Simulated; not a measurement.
# Band gap of WSSe/WSSe (bilayer of trigonal-prismatic sheets) from density functionals to GW

Aim: the gap of WSSe/WSSe (bilayer of trigonal-prismatic sheets) at several levels of theory on one structure, with the time that each takes.

Calculated with an electronic-structure code; density functionals, hybrids and G0W0, plane waves, PAW.

## 1. Starting point

The cell holds 6 atoms: 2 W, 2 S and 2 Se. Its edges and angles: a = 3.219 Å, b = 3.219 Å, c = 43.400 Å, α = 90.0°, β = 90.0°, γ = 120.0°. Regions: layer 1 (WSSe), 3 atoms (1 W, 1 S and 1 Se); layer 2 (WSSe), 3 atoms (1 W, 1 S and 1 Se). Vacuum lies along c.

The structure was relaxed with PBE-D3(BJ). At the settings of the band run the largest force is still 0.12 eV/Å. The runs that relaxed it are not among those shown. Spin-orbit coupling is left out unless a step names it. The Coulomb interaction is cut off across the vacuum.

The logs state that the PAW files were generated under PBE.

## 2. PBE on the 9×9×1 mesh

Levels along a band path and on the mesh show where this functional puts the band edges.

This step: DFT, PBE, plane waves, PAW; PAW set soft_1.

input.yaml

```yaml
crystal:
  lattice:
    - [3.218727622, 0.0, 0.0]
    - [-1.609363811, 2.7874998886, 0.0]
    - [0.0, 0.0, 43.4]
  atoms:
    - { symbol: W, position: [0.3333333333, 0.6666666667, 0.4232864037] }
    - { symbol: S, position: [0.6666666667, 0.3333333333, 0.4587960503] }
    - { symbol: Se, position: [0.6666666667, 0.3333333333, 0.3836754052] }
    - { symbol: W, position: [0.3333333333, 0.6666666667, 0.5807617583] }
    - { symbol: S, position: [0.6666666667, 0.3333333333, 0.6163245948] }
    - { symbol: Se, position: [0.6666666667, 0.3333333333, 0.541170119] }
  periodic: [true, true, false]
kpoints:
  mp_grid: { grid: [9, 9, 1] }
  band_path:
    path:
      - [0, 0, 0]
      - [0.5, 0, 0]
      - [0.3333333333333, 0.3333333333333, 0]
      - [0, 0, 0]
    npoints: 10
hamiltonian:
  xc: pbe
  pseudopotentials: { kind: paw, paw: { folder: soft_1 } }
scf:
  occupations: { method: fermi_dirac, width: 0.02 }
  n_extra_bands: 6
output:
  eigenvalues: true
  forces: true
  stress: true
  write_density: true
  write_potential: true
  elf: true
  volumetric_format: npy
```

On the command line:

```
> dft run input.yaml --threads 4 --pin off --max-ram 17510MiB --backend cpu --events-out ev --progress --plain --runs-dir out
```

Numbers of over 12 decimals in the logs are rounded to 6 here.

What it wrote:

```text
scf.n_extra_bands = 6 over 36 filled bands (N_el = 72.0): the run solves 42 bands
Engine: dft, aarch64-unknown-linux-gnu
Pseudopotentials: kind: paw
Pseudopotential: W, paw, valence charge 14, recommended cutoff 420 eV (normal), soft_1/W.paw
Pseudopotential: S, paw, valence charge 6, recommended cutoff 420 eV (normal), soft_1/S.paw
Pseudopotential: Se, paw, valence charge 16, recommended cutoff 420 eV (normal), soft_1/Se.paw
Functional definition: PBE
  parameter kappa = 0.804
  parameter beta = 0.066725
  exchange = pbe_x(kappa = kappa, mu = beta*pi^2/3)
  correlation = pbe_c(beta = beta)
Crystal: 6 atoms, lattice volume = 389.394 Å³
Basis set: ecut = 420 eV, 7717 PW (Γ), exchange–correlation on 48×48×600 points (8 copies of the dense FFT grid, shifted against one another)
Bands: 42, of which v1, the nominal top of the filled ones, is band 36 counted from 1 (35 counted from 0)
Symmetry: 6 space group operations
Space group: P3m1 (ITA 156), of the structure as read, at distance tolerance 7.3e-5 Å
k-points: 12 of 81 (time reversal used)
Non-local potential: W, projectors of the file, l = 0: 3, l = 1: 2, l = 2: 2, l = 3: 1
Non-local potential: S, projectors of the file, l = 0: 2, l = 1: 2, l = 2: 1
Non-local potential: Se, projectors of the file, l = 0: 2, l = 1: 2, l = 2: 3, l = 3: 1
PAW form: soft (Blöchl's): semilocal exchange-correlation on the pseudo side does not see the compensation charge
PAW one-centre angular grid: W, 590 points (default); XC on 64 Gauss nodes
PAW one-centre angular grid: S, 110 points (default); XC on 64 Gauss nodes
PAW one-centre angular grid: Se, 590 points (default); XC on 64 Gauss nodes
Initial density: superposition of atomic densities (neutral atoms: chi_scale 0, normalization atom)
Initial wavefunctions: pseudopotential atomic-orbital guess
Functional: x = pbe(κ = 0.804, μ = 0.219515), c = pbe(β = 0.066725)
SCF iter   1: F=—  HF=-33518.933509 eV  |F-HF|=—  |Δ(HF+E_count)|=         —  Δρ=2.18e-2  dr2=3.04e0  ethr=3.10e-3  ⟨swp⟩=14.5  Hψ=3191  notcnv=0
preconditioner: auto → Resta (q_TF=auto, 2.059 Å⁻¹)  ε∞=2.8  [insulator: Δε(μ)=1.591 eV  Ē_g=8.407 eV  σ=0.020 eV  W_gap=1.00  n_scr=28 (ndim 8)  ℏωp=11.3 eV  f_vac=0.681  D(μ)=0.00/eV (n_scr^D=0)  ε∞_Penn≈2.8  vacuum switching on, ρ_ref=5.1e-3 e/Å³]
SCF iter   2: F=—  HF=-33518.360430 eV  |F-HF|=—  |Δ(HF+E_count)|=   5.73e-1  Δρ=1.10e-2  dr2=1.55e0  ethr=3.10e-3  ⟨swp⟩=4.3  Hψ=1050  notcnv=0  defer=21
SCF iter   3: F=—  HF=-33518.299346 eV  |F-HF|=—  |Δ(HF+E_count)|=   6.11e-2  Δρ=7.19e-3  dr2=1.41e0  ethr=2.16e-3  ⟨swp⟩=4.1  Hψ=882  notcnv=0  defer=18
SCF iter   4: F=—  HF=-33518.170235 eV  |F-HF|=—  |Δ(HF+E_count)|=   1.29e-1  Δρ=2.51e-3  dr2=2.74e-2  ethr=1.96e-3  ⟨swp⟩=3.4  Hψ=764  notcnv=0  defer=17
SCF iter   5: F=—  HF=-33518.186224 eV  |F-HF|=—  |Δ(HF+E_count)|=   1.60e-2  Δρ=1.91e-3  dr2=1.57e-2  ethr=3.81e-5  ⟨swp⟩=4.3  Hψ=1256  notcnv=0  defer=17
SCF iter   6: F=—  HF=-33518.183175 eV  |F-HF|=—  |Δ(HF+E_count)|=   3.05e-3  Δρ=4.99e-4  dr2=1.67e-3  ethr=2.18e-5  ⟨swp⟩=2.9  Hψ=1023  notcnv=0  defer=17
SCF iter   7: F=—  HF=-33518.183440 eV  |F-HF|=—  |Δ(HF+E_count)|=   2.65e-4  Δρ=3.02e-4  dr2=1.31e-3  ethr=2.32e-6  ⟨swp⟩=3.2  Hψ=1088  notcnv=0  defer=17
SCF iter   8: F=—  HF=-33518.183359 eV  |F-HF|=—  |Δ(HF+E_count)|=   8.19e-5  Δρ=2.09e-4  dr2=1.62e-4  ethr=1.82e-6  ⟨swp⟩=2.8  Hψ=700  notcnv=0  defer=17
SCF iter   9: F=—  HF=-33518.183416 eV  |F-HF|=—  |Δ(HF+E_count)|=   5.73e-5  Δρ=1.73e-4  dr2=1.89e-4  ethr=2.25e-7  ⟨swp⟩=3.7  Hψ=1192  notcnv=0  defer=17
SCF iter  10: F=—  HF=-33518.183351 eV  |F-HF|=—  |Δ(HF+E_count)|=   6.53e-5  Δρ=6.71e-5  dr2=2.07e-5  ethr=2.25e-7  ⟨swp⟩=3.3  Hψ=986  notcnv=0  defer=17
SCF iter  11: F=—  HF=-33518.183157 eV  |F-HF|=—  |Δ(HF+E_count)|=   1.93e-4  Δρ=1.42e-5  dr2=1.54e-6  ethr=2.88e-8  ⟨swp⟩=3.0  Hψ=1125  notcnv=0  defer=17
SCF iter  12: F=—  HF=-33518.183158 eV  |F-HF|=—  |Δ(HF+E_count)|=   7.12e-7  Δρ=6.22e-6  dr2=4.95e-7  ethr=2.14e-9  ⟨swp⟩=4.1  Hψ=972  notcnv=0  defer=17
SCF iter  13: F=-33518.183158 eV  HF=-33518.183158 eV  |F-HF|=1.80e-8  |Δ(HF+E_count)|=   1.34e-7  Δρ=3.24e-6  dr2=7.88e-8  ethr=1.39e-10  ⟨swp⟩=26.6  Hψ=5937  notcnv=0
SCF 1 converged in 13 iterations: F = -33518.183158 eV  dr2 = 7.88e-8
[...]
NSCF: frozen V_eff on 31 k-points
WARN: The input density's exchange-correlation potential varies sharply where the density is thin. Do not read a vacuum level from v_tot or v_xc, or from such a field of the output density. On a cell that repeats whose density bears no net charge and no dipole along the vacuum's axis use v_es (v_loc + v_h of the components); under efield.dipole_correction with no amplitude use v_es + v_field, which holds any external [...]
SCF converged after 13 iterations
Free energy (F): -33518.183158 eV
Harris-Foulkes:  -33518.183158 eV  (|F-HF|=1.80e-8)
Internal energy: -33518.183158 eV  (E = F + TS)
E sigma→0 (E₀):  -33518.183158 eV
Fermi energy:    -4.494559 eV
--- Per-component energies (eV) ---
  E_band       = -2284.094833
  E_kinetic    = 1279.077898
  E_local      = -356233.465588  (includes V_loc(G=0)·N_el)
  E_nonlocal   = -690.219409
  E_hartree    = 177445.016621
  E_xc         = -884.781163
  E_vxc        = -810.846700  (∫ρ·V_xc dr)
  E_paw        = -22632.045273  (= ΣΔE_a)
  E_vpaw       = -718.670860  (= ΣTr[D̂ρ^β])
  E_aug_tail   = -0.000426  (compensation charges beyond the density's cutoff)
  E_ewald      = 168198.234181
  E_smearing   = -0.000000  (= −TS)
  E_closure    = 0.000000  (closes the sum)
  Σ components = -33518.183158   (vs F -33518.183158, Δ=0.00e0)
--- Forces (eV/Å), atoms counted from 1 ---
  atom   1  W      0.00000000    -0.00000000    -0.05611184
  atom   2  S      0.00000000     0.00000000     0.00718624
  atom   3  Se     0.00000000     0.00000000    -0.12160356
  atom   4  W     -0.00000000    -0.00000000     0.05503592
  atom   5  S      0.00000000     0.00000000     0.11162696
  atom   6  Se     0.00000000     0.00000000     0.00378251
  max |Σ_I F_I| component: 8.38e-5 eV/Å
--- 2D stress c σ (N/m, compression-positive) ---
        4.097891       0.000000       0.000000
        0.000000       4.097891       0.000000
        0.000000       0.000000       0.000000
  P = ½ c Tr σ = 4.0979 N/m
--- Band table (eV; the first three rows and the last of 12) ---
  k-point 0: bands = [... 32 lower, -6.2644, -6.2644, -5.8059, -5.1145, -2.7590, -2.7590, -2.5117, -2.5117, ... 2 higher]
  k-point 1: bands = [... 32 lower, -6.5166, -6.4170, -5.8156, -5.2372, -3.1711, -2.9345, -2.7766, -2.4137, ... 2 higher]
  k-point 2: bands = [... 32 lower, -6.7652, -6.6778, -6.2900, -5.7369, -3.7189, -3.1258, -3.0709, -2.5719, ... 2 higher]
  k-point 11: bands = [... 32 lower, -8.1495, -7.3768, -5.7372, -5.0578, -3.9136, -3.2302, -2.7213, -1.9742, ... 2 higher]
```

Wall time 16 s (4 threads of Arm Neoverse V1, shared host); peak memory 0.91 GiB; 63 s of CPU time.

This step gave:

| Property | Result |
| --- | --- |
| filled bands | 36 |
| gap | 1.094 eV |
| valence top at | K |
| conduction bottom at | k = (0.167, 0.167, 0.000) |
| least direct gap | 1.144 eV |
| cell height | 43.4 Å |
| thickness between outer atoms | 10.10 Å |
| ionisation potential (top face) | 5.766 eV |
| electron affinity (top face) | 4.672 eV |

Over mesh and path the gap is 1.094 eV, from k = (0.333, 0.333, 0.000) to k = (0.167, 0.167, 0.000). The least direct gap found is 1.144 eV, at k = (0.333, 0.333, 0.000). On the 9×9×1 mesh alone the same run gives 1.144 eV, so that mesh misses an edge of PBE: 1.144 − 1.094 = +0.050 eV. The program's warnings for this run: xc potential rough in thin density.

## 3. PBE+SOC on the 9×9×1 mesh

This run has two-component orbitals with spin-orbit coupling.

This step: DFT, PBE with spin-orbit coupling, plane waves, PAW; PAW set soft_1.

input.yaml, the sections that differ from step 2:

```yaml
kpoints:
  mp_grid: { grid: [9, 9, 1] }
  band_path:
    path:
      - [0.0, 0.0, 0.0]
      - [0.5, 0.0, 0.0]
      - [0.3333333333, 0.3333333333, 0.0]
      - [0.1666666667, 0.1666666667, 0.0]
    npoints: 1
hamiltonian:
  xc: pbe
  pseudopotentials: { kind: paw_fr, paw: { folder: soft_1 } }
scf:
  occupations: { method: fermi_dirac, width: 0.02 }
  n_extra_bands: 12
magnetization:
  noncollinear: true
  spin_orbit: true
# crystal, output: as in step 2
```

What it wrote:

```text
[...]
non-collinear run that drives no moment, with spin-orbit: no starting moment large enough to seed its density (crystal.atoms[].spin), no starting occupations that ask for one, no magnetisation constraint and no magnetic field, so the semilocal B_xc is pinned to zero
Crystal: 6 atoms, lattice volume = 389.394 Å³
Basis set: ecut = 420 eV, 7717 PW (Γ), exchange–correlation on 48×48×600 points (8 copies of the dense FFT grid, shifted against one another)
Bands: 84, of which v1, the nominal top of the filled ones, is band 72 counted from 1 (71 counted from 0)
Symmetry: 6 space group operations + 6 with time reversal
[...]
k-points: 12 of 81 (time reversal used)
Projection manifold: j_resolved (fully-relativistic pseudo-atomic orbitals)
[...]
atom   3  Se     0.00000000     0.00000000    -0.13173806
  atom   4  W      0.00000000    -0.00000000     0.06273463
  atom   5  S      0.00000000     0.00000000     0.11413295
  atom   6  Se     0.00000000     0.00000000    -0.00754310
  max |Σ_I F_I| component: 5.37e-5 eV/Å
--- 2D stress c σ (N/m, compression-positive) ---
        4.076082       0.000000       0.000000
       -0.000000       4.076082       0.000000
        0.000000       0.000000       0.000000
  P = ½ c Tr σ = 4.0761 N/m
--- Band table (eV; the first three rows and the last of 12) ---
  k-point 0: bands = [... 68 lower, -5.7660, -5.7660, -5.0632, -5.0632, -2.8404, -2.8404, -2.7522, -2.7522, ... 8 higher]
  k-point 1: bands = [... 68 lower, -5.8162, -5.7756, -5.2141, -5.1832, -3.2242, -3.1809, -2.9733, -2.8848, ... 8 higher]
  k-point 2: bands = [... 68 lower, -6.2741, -6.2600, -5.7190, -5.6915, -3.8052, -3.6500, -3.1494, -3.1455, ... 8 higher]
  k-point 11: bands = [... 68 lower, -5.9405, -5.5099, -5.2593, -4.8295, -3.9554, -3.9173, -3.2716, -3.2323, ... 8 higher]
  ° read free of the cell's end (the report's vacuum.weakly_bound_levels)
[key lines of the parts left out:]
SCF converged after 13 iterations
Magnetization: |M| = 0.0000 μB,  M = (+0.0000, +0.0000, +0.0000) μB
Free energy (F): -33567.756443 eV
Fermi energy:    -4.428015 eV
```

Wall time 79 s (4 threads); peak memory 2.7 GiB; 5.1 min of CPU time.

This step gave:

| Property | Result |
| --- | --- |
| gap | 0.7673 eV |
| valence top at | K |
| conduction bottom at | k = (0.167, 0.167, 0.000) |
| least direct gap | 0.8741 eV |
| cell height | 43.4 Å |
| thickness between outer atoms | 10.10 Å |
| ionisation potential (top face) | 5.541 eV |
| electron affinity (top face) | 4.773 eV |

Over mesh and listed points the gap is 0.767 eV, from k = (0.333, 0.333, 0.000) to k = (0.167, 0.167, 0.000). The least direct gap found is 0.874 eV, at k = (0.333, 0.333, 0.000). On the 9×9×1 mesh alone the same run gives 0.839 eV, so that mesh misses an edge of PBE+SOC: 0.839 − 0.767 = +0.072 eV. PBE+SOC against PBE: 0.767 − 1.094 = −0.327 eV, with the same mesh, set of files (read in its fully relativistic form for the spin-orbit run) and cutoff, and both edges at the same k points. The spin-orbit run sees mesh and listed points alone, so its gap is an upper bound: the coupling can move an edge off these points, the more so as this crystal has no centre of inversion, and the change over the zone, its sign included where it is small, is not known.

(Continued in part 2 of 2.)

[Paths, hosts, dates, memory and timing lines, banners, echoed tables and standing remarks are left out of the program output.]

[Logs are printed without paths, hosts, clocks, repeated set-up lines and the standing remarks that a program may print on its own settings, such as how far it seeks lower states.]

[Runs of the session that timed out or met a known fault of the program may be left out.]

[Cells called generated may have been cut or substituted from an entry of the Crystallography Open Database or the Materials Project.]

[Hosts, paths, dates, database ids (printed as entryN), source tags and the programs' standing remarks are cut or masked in the printed files.]
